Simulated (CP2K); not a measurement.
# Near-edge X-ray absorption of 3-chloropyridine by TDDFT, part 2 of 2

Wanted: line positions and strengths at the Cl L₂,₃ edge of 3-chloropyridine.

CP2K 2026.2; core excitations of 3-chloropyridine by linear-response TDDFT with core-valence separation.

So far. Step 2 (Relaxing the start structure): The optimisation converged. Bond lengths (Å): Cl1–C2 1.742, C2–C3 1.395, C2–C7 1.400, C3–C4 1.395, C4–C5 1.397, C5–N6 1.345, N6–C7 1.342, C–H 1.089 to 1.092. Step 4 (GW2X correction, Cl L₂,₃ edge): The lowest line over the strength cut lies at 203.00 eV, against 199.40 eV (PBEh(45%), aug-pc-1).

## (5) Another functional, Cl L₂,₃ edge

Level of this step: core excitations by linear-response TDDFT with core-valence separation, all-electron GAPW, PBE, spin-orbit coupling (CP2K).

Changed: functional from PBEh(45%) to PBE.

File run.inp:

```
&GLOBAL
  PROJECT mol
  RUN_TYPE ENERGY
  PRINT_LEVEL LOW
  PREFERRED_DIAG_LIBRARY SCALAPACK
&END GLOBAL
&FORCE_EVAL
  &DFT
    BASIS_SET_FILE_NAME EMSL_BASIS_SETS
    POTENTIAL_FILE_NAME POTENTIAL
    AUTO_BASIS RI_XAS MEDIUM
    CHARGE 0
    &MGRID
      CUTOFF 300
      REL_CUTOFF 50
      NGRIDS 5
    &END MGRID
    &QS
      METHOD GAPW
    &END QS
    &POISSON
      PERIODIC NONE
      PSOLVER WAVELET
    &END POISSON
    &SCF
      SCF_GUESS ATOMIC
      EPS_SCF 1.0E-07
      MAX_SCF 60
    &END SCF
    &RELATIVISTIC
      METHOD ZORA
      ZORA_TYPE MP
      TRANSFORMATION ATOM
    &END RELATIVISTIC
    &XC
      &XC_FUNCTIONAL
        &PBE
        &END PBE
      &END XC_FUNCTIONAL
    &END XC
    &XAS_TDP
      &DONOR_STATES
        DEFINE_EXCITED BY_INDEX
        ATOM_LIST 1
        STATE_TYPES 2p
        N_SEARCH 11
        LOCALIZE
      &END DONOR_STATES
      TAMM_DANCOFF T
      N_EXCITED 16
      EXCITATIONS RCS_SINGLET
      EXCITATIONS RCS_TRIPLET
      SOC
      GRID Cl 150 200
      &KERNEL
        RI_REGION 3
        &XC_FUNCTIONAL
          &PBE
          &END PBE
        &END XC_FUNCTIONAL
      &END KERNEL
    &END XAS_TDP
    &LOCALIZE
    &END LOCALIZE
  &END DFT
  &SUBSYS
    &CELL
      ABC 14 14 14
      PERIODIC NONE
    &END CELL
    &TOPOLOGY
      &CENTER_COORDINATES
      &END CENTER_COORDINATES
    &END TOPOLOGY
    &COORD
      Cl    2.938295    0.276050    0.221040
      C     1.218707    0.030599    0.089341
      C     0.349711    1.120834    0.047179
      C    -1.016717    0.857742   -0.056650
      C    -1.446801   -0.470061   -0.113854
      N    -0.610019   -1.521755   -0.075136
      C     0.703916   -1.269554    0.024637
      H     0.733256    2.138634    0.094979
      H    -1.737663    1.674159   -0.091930
      H    -2.509757   -0.707753   -0.194212
      H     1.377072   -2.128893    0.054605
    &END COORD
    &KIND Cl
      BASIS_SET aug-pc-1
      POTENTIAL ALL
    &END KIND
    &KIND C
      BASIS_SET aug-pc-1
      POTENTIAL ALL
    &END KIND
    &KIND N
      BASIS_SET aug-pc-1
      POTENTIAL ALL
    &END KIND
    &KIND H
      BASIS_SET aug-pc-1
      POTENTIAL ALL
    &END KIND
  &END SUBSYS
&END FORCE_EVAL
```

The run is started by

```bash
$ OMP_NUM_THREADS=2 cp2k.psmp -i run.inp -o run.out
```

Numbers of over 12 decimals in the logs are rounded to 6 here.

The log of the run:

```text
 [... SCF ...]
 Total energy:                                              -709.534716
 [...]
  # Start of calculations for donor state of type 2p for atom   1 of kind Cl
    The following localized MO(s) have been associated with the donor state(s)
    based on the overlap with the components of a minimal STO basis:
                                             Spin   MO index     overlap(sum)
                                                1          9          1.20227
[...]
1        11      1.001
    Calculations done:
    First singlet XAS excitation energy (eV):                188.761852
    First triplet XAS excitation energy (eV):                188.759701
    First SOC XAS excitation energy (eV):                    188.241873
  !===========================================================================!
  !     End of TDDFPT driven X-rays absorption spectroscopy calculations      !
  !===========================================================================!
 ENERGY| Total FORCE_EVAL ( QS ) energy [hartree]           -709.534716
```

Elapsed: 66 s, on 2 threads of Arm Neoverse V1, shared host; peak memory 1.5 GiB; 1.7 min of CPU time.

The lowest line over the strength cut lies at 189.67 eV, against 199.40 eV (PBEh(45%), aug-pc-1).

## (6) Another basis, Cl L₂,₃ edge

Changed: basis from aug-pc-1 to pc-1.

File run.inp:

```
&GLOBAL
  PROJECT mol
  RUN_TYPE ENERGY
  PRINT_LEVEL LOW
  PREFERRED_DIAG_LIBRARY SCALAPACK
&END GLOBAL
&FORCE_EVAL
  &DFT
    BASIS_SET_FILE_NAME EMSL_BASIS_SETS
    POTENTIAL_FILE_NAME POTENTIAL
    AUTO_BASIS RI_XAS MEDIUM
    CHARGE 0
    &MGRID
      CUTOFF 300
      REL_CUTOFF 50
      NGRIDS 5
    &END MGRID
    &QS
      METHOD GAPW
    &END QS
    &POISSON
      PERIODIC NONE
      PSOLVER WAVELET
    &END POISSON
    &SCF
      SCF_GUESS ATOMIC
      EPS_SCF 1.0E-07
      MAX_SCF 60
    &END SCF
    &RELATIVISTIC
      METHOD ZORA
      ZORA_TYPE MP
      TRANSFORMATION ATOM
    &END RELATIVISTIC
    &XC
      &XC_FUNCTIONAL
        &HYB_GGA_XC_PBEH
          _BETA 0.45
        &END HYB_GGA_XC_PBEH
      &END XC_FUNCTIONAL
      &HF
        FRACTION 0.45
        &MEMORY
          MAX_MEMORY 4800
        &END MEMORY
      &END HF
    &END XC
    &XAS_TDP
      &DONOR_STATES
        DEFINE_EXCITED BY_INDEX
        ATOM_LIST 1
        STATE_TYPES 2p
        N_SEARCH 11
        LOCALIZE
      &END DONOR_STATES
      TAMM_DANCOFF T
      N_EXCITED 16
      EXCITATIONS RCS_SINGLET
      EXCITATIONS RCS_TRIPLET
      SOC
      GRID Cl 150 200
      &KERNEL
        RI_REGION 3
        &XC_FUNCTIONAL
          &HYB_GGA_XC_PBEH
            _BETA 0.45
          &END HYB_GGA_XC_PBEH
        &END XC_FUNCTIONAL
        &EXACT_EXCHANGE
          FRACTION 0.45
        &END EXACT_EXCHANGE
      &END KERNEL
    &END XAS_TDP
    &LOCALIZE
    &END LOCALIZE
  &END DFT
  &SUBSYS
    &CELL
      ABC 14 14 14
      PERIODIC NONE
    &END CELL
    &TOPOLOGY
      &CENTER_COORDINATES
      &END CENTER_COORDINATES
    &END TOPOLOGY
    &COORD
      Cl    2.938295    0.276050    0.221040
      C     1.218707    0.030599    0.089341
      C     0.349711    1.120834    0.047179
      C    -1.016717    0.857742   -0.056650
      C    -1.446801   -0.470061   -0.113854
      N    -0.610019   -1.521755   -0.075136
      C     0.703916   -1.269554    0.024637
      H     0.733256    2.138634    0.094979
      H    -1.737663    1.674159   -0.091930
      H    -2.509757   -0.707753   -0.194212
      H     1.377072   -2.128893    0.054605
    &END COORD
    &KIND Cl
      BASIS_SET pc-1
      POTENTIAL ALL
    &END KIND
    &KIND C
      BASIS_SET pc-1
      POTENTIAL ALL
    &END KIND
    &KIND N
      BASIS_SET pc-1
      POTENTIAL ALL
    &END KIND
    &KIND H
      BASIS_SET pc-1
      POTENTIAL ALL
    &END KIND
  &END SUBSYS
&END FORCE_EVAL
```

The log of the run:

```text
 [... SCF ...]
 Total energy:                                              -709.595423
 [...]
  # Start of calculations for donor state of type 2p for atom   1 of kind Cl
    The following localized MO(s) have been associated with the donor state(s)
    based on the overlap with the components of a minimal STO basis:
                                             Spin   MO index     overlap(sum)
                                                1          9          1.20161
[...]
1        11      1.000
    Calculations done:
    First singlet XAS excitation energy (eV):                200.061678
    First triplet XAS excitation energy (eV):                199.800991
    First SOC XAS excitation energy (eV):                    199.278080
  !===========================================================================!
  !     End of TDDFPT driven X-rays absorption spectroscopy calculations      !
  !===========================================================================!
 ENERGY| Total FORCE_EVAL ( QS ) energy [hartree]           -709.595423
```

The job ended after 60 s (2 threads; peak memory 1.6 GiB; 93 s of CPU time).

The lowest line over the strength cut lies at 199.44 eV, against 199.40 eV (PBEh(45%), aug-pc-1).

```csv
atom,energy (eV),states,"strength, one atom"
Cl1 (bonded to C),199.44,2,0.0078
,200.75,2,0.0003
,200.96,2,0.0054
,203.99,2,0.0010
```

## (7) The Cl L₂,₃ edge level by level

```csv
level,exact exchange (%),Cl1 (eV)
PBE,0,190.1
PBEh(45%),45,199.4
PBEh(45%) + GW2X,45,203.0
```

First maxima of the broadened partial spectra.

## (8) What came out

```
Cl L₂,₃ edge, leading lines, PBEh(45%) + GW2X : Cl1 203.00 eV
```

**Reading.** Lines are vertical, at one geometry, with no vibrational structure. GW2X ionisation energies and lines can be off by 1 to 2 eV either way, and a good line position may hide errors that cancel. Rydberg lines, and the discretised continuum above threshold, depend on the basis and the box.

[Banner, clock and machine lines of the logs are left out without a mark of their own.]

[Logs are printed without paths, hosts, clocks, repeated set-up lines and the standing remarks that a program may print on its own settings, such as how far it seeks lower states.]

[Hosts, paths, dates, database ids (printed as entryN), source tags and the programs' standing remarks are cut or masked in the printed files.]
